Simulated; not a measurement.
# TeWS monolayer, Janus: modes against biaxial strain in the plane of the sheet, part 2 of 2

Aim: how do the optical modes of TeWS monolayer, Janus shift and split under this strain?

DFT PBEsol, scalar-relativistic, plane waves, PAW; PAW set soft_1.

So far, highest optical mode at the zone centre (no LO-TO term) (cm⁻¹): step 5 (modes at rest) 396; step 7 (strain 5 %) 371.

## (8) A member of the series: biaxial strain of -3 % in the plane of the sheet

The cell takes a biaxial strain of -3 % in the plane of the sheet. The cell is held, and the atoms relax in it.

input.yaml

```yaml
crystal:
  lattice:
    - [3.2169391628, 0.0, 0.0]
    - [-1.6084695814, 2.7859510374, 0.0]
    - [0.0, 0.0, 30.4]
  atoms:
    - { symbol: W, position: [0.3333333333, 0.6666666667, 0.3325842918] }
    - { symbol: S, position: [0.6666666667, 0.3333333333, 0.3820200492] }
    - { symbol: Te, position: [0.6666666667, 0.3333333333, 0.2689482905] }
  periodic: [true, true, false]
kpoints:
  mp_grid: { grid: [9, 9, 1] }
hamiltonian:
  xc: pbesol
  pseudopotentials: { kind: paw, paw: { folder: soft_1 }, xc_functional: pbe }
scf:
  occupations: { method: gaussian, width: 0.02 }
output:
  forces: true
  stress: true
  eigenvalues: true
relax:
  adjacent_minimum: "off"
  f_tol: 0.001
  max_steps: 60
```

The run is started by

```sh
$ dft run input.yaml --threads 4 --pin off --max-ram 16384MiB --backend cpu --events-out ev --progress --plain --runs-dir out
```

Wall time 12 s (4 threads of Arm Neoverse V2, shared host); peak memory 0.58 GiB; 44 s of CPU time.

Relaxation path:

| step | energy less that of the first step (eV) | largest force component (eV/Å) |
| --- | --- | --- |
| 1 | 0.0000 | 0.2478 |
| 2 | 0.0089 | 0.5585 |
| 3 | -0.0033 | 0.0365 |
| 4 | -0.0034 | 0.0063 |
| 5 | -0.0034 | 0.0001 |
| 6 | -0.0034 | 0.0001 |

Relaxation step 2 was tried and not accepted.

Forces are held to the 6 operations that the run works with; a distortion that breaks them can't arise in this run.

The atoms that moved most (Å):

| atom | dx | dy | dz | length |
| --- | --- | --- | --- | --- |
| Te3 | 0.000 | 0.000 | -0.014 | 0.014 |
| S2 | 0.000 | 0.000 | 0.014 | 0.014 |

The relaxed structure:

```cif
data_structure
_symmetry_space_group_name_H-M 'P 1'
_symmetry_Int_Tables_number 1
_cell_length_a 3.2169
_cell_length_b 3.2169
_cell_length_c 30.4000
_cell_angle_alpha 90.000
_cell_angle_beta 90.000
_cell_angle_gamma 120.000
_cell_volume 272.45
loop_
_atom_site_label
_atom_site_type_symbol
_atom_site_fract_x
_atom_site_fract_y
_atom_site_fract_z
_atom_site_occupancy
W1 W 0.33333 0.66667 0.33261 1
S2 S 0.66667 0.33333 0.38247 1
Te3 Te 0.66667 0.33333 0.26848 1
```

Numbers from this step:

```yaml
gap_on_the_k_mesh: 1.618 eV
area_per_atom: 2.987 Å²
```

The largest force component left is 0.069 meV/Å.

## (9) Zone-centre modes of the member: biaxial strain of -3 % in the plane of the sheet

The zone-centre modes follow for biaxial strain of -3 % in the plane of the sheet.

input.yaml, the sections that differ from step 8:

```yaml
crystal:
  lattice:
    - [3.2169391628, 0.0, 0.0]
    - [-1.6084695814, 2.7859510374, 0.0]
    - [0.0, 0.0, 30.4]
  atoms:
    - { symbol: W, position: [0.3333333333, 0.6666666667, 0.3326055287] }
    - { symbol: S, position: [0.6666666667, 0.3333333333, 0.3824710006] }
    - { symbol: Te, position: [0.6666666667, 0.3333333333, 0.2684761022] }
  periodic: [true, true, false]
scf:
  occupations: { method: fixed }
output:
  eigenvalues: true
phonons:
  method: dfpt
# kpoints, hamiltonian: as in step 8
# relax: removed
```

Run time: 30 s. Hardware: 4 threads; peak memory 1 GiB; 1.9 min of CPU time.

Numbers from this step:

- sum-rule residual before enforcement: 8.83e-5 eV/Å²
- highest optical mode at the zone centre (no LO-TO term): 409.9 cm⁻¹
- lowest optical zone-centre mode: 152.2 cm⁻¹

Without the LO-TO term. Patterns of degenerate modes are one choice out of their space. The modes at Γ (shares of kinetic energy by element, %):

| mode | frequency (cm⁻¹) | symmetry | W % | S % | Te % |
| --- | --- | --- | --- | --- | --- |
| 1 | 0.0 | acoustic | 54 | 9 | 37 |
| 2 | 0.0 | acoustic | 54 | 9 | 37 |
| 3 | 0.0 | acoustic | 54 | 9 | 37 |
| 4 | 152.2 | E | 27 | 11 | 62 |
| 5 | 152.2 | E | 27 | 11 | 62 |
| 6 | 218.3 | A1 | 30 | 7 | 63 |
| 7 | 328.0 | E | 19 | 80 | 1 |
| 8 | 328.0 | E | 19 | 80 | 1 |
| 9 | 409.9 | A1 | 16 | 84 | 0 |

The lowest optical mode is real, 152 cm⁻¹, and the highest lies at 409.9 cm⁻¹.

Between step 5 and this run (strain -3 %) the value for the highest optical mode at the zone centre (no LO-TO term) moves from 396 cm⁻¹ to 410 cm⁻¹ (+3 %).

## (10) All members side by side

The members are set side by side, also those not shown above.

Energies are extrapolated to zero smearing, and E0 is that at rest; the cell is clamped and the atoms are relaxed. State of the crystal along the series:

| strain (%) | E - E0 (meV/atom) | gap on mesh (eV) |
| --- | --- | --- |
| -3 | 28.11 | 1.617 |
| -2 | 12.18 | 1.566 |
| -1 | 2.969 | 1.49 |
| 0 | 0 | 1.39 |
| 1 | 2.833 | 1.169 |
| 2 | 11.1 | 0.9617 |
| 3 | 24.45 | 0.7679 |
| 4 | 42.58 | 0.5882 |
| 5 | 65.21 | 0.4228 |

Optical modes are counted from below at rest and tracked from member to member by their patterns, and modes that stay within 0.3 cm⁻¹ of each other stand once; labels, where given, are those at rest; the cell is clamped and the atoms are relaxed. Optical modes along the series:

| strain (%) | optical mode 1 E (cm⁻¹) | optical mode 2 A1 (cm⁻¹) | optical mode 3 E (cm⁻¹) | optical mode 4 A1 (cm⁻¹) |
| --- | --- | --- | --- | --- |
| -3 | 152.2 | 218.3 | 328 | 409.9 |
| -2 | 152.8 | 218.3 | 325.6 | 405.4 |
| -1 | 153.1 | 218.2 | 322.6 | 400.8 |
| 0 | 153.2 | 218 | 319.2 | 396.1 |
| 1 | 153.1 | 217.7 | 315.3 | 391.3 |
| 2 | 152.8 | 217.4 | 310.9 | 386.4 |
| 3 | 152.3 | 216.9 | 306.2 | 381.5 |
| 4 | 151.5 | 216.4 | 301.1 | 376.4 |
| 5 | 150.6 | 215.7 | 295.5 | 371.3 |

Value and slope at zero strain of a cubic (a lower polynomial where under five rows exist) through the rows within 2 % of rest. Slopes at rest:

| mode | frequency (cm⁻¹) | shift per percent of strain (cm⁻¹) |
| --- | --- | --- |
| optical mode 1 E | 153.2 | 0.02 |
| optical mode 2 A1 | 218 | -0.23 |
| optical mode 3 E | 319.2 | -3.66 |
| optical mode 4 A1 | 396.1 | -4.75 |

## (11) Summary of results

```
members                                                          : 9
highest optical mode at the zone centre (no LO-TO term), at rest : 396.1 cm⁻¹
optical mode 1 E, shift per percent                              : 0.02 cm⁻¹
optical mode 2 A1, shift per percent                             : -0.23 cm⁻¹
optical mode 3 E, shift per percent                              : -3.66 cm⁻¹
optical mode 4 A1, shift per percent                             : -4.75 cm⁻¹
```

**Reading.** Within 2 % of rest optical mode 1 E bends away from a straight line, so a single slope holds only near rest. The fastest shift in the table of slopes is -4.8 cm⁻¹ for each percent (optical mode 4 A1). These are harmonic frequencies at zero temperature: anharmonic shifts, linewidths and thermal expansion are left out. Spin-orbit coupling is left out, which can matter for the heavy elements here. The starting cell was built on a prototype and not taken from a measurement. The PAW files were made for PBE; the program adapts parts of them to the functional of the run, but their partial waves stay those of PBE, an approximation that was not tested in this session. Only the zone centre was solved, so an instability at another wavevector cannot show here. In a sheet the LO-TO splitting vanishes at the zone centre, so no such term is missing here.

[Logs are printed without paths, hosts, clocks, repeated set-up lines and the standing remarks that a program may print on its own settings, such as how far it seeks lower states.]

[Hosts, paths, dates, database ids (printed as entryN), source tags and the programs' standing remarks are cut or masked in the printed files.]
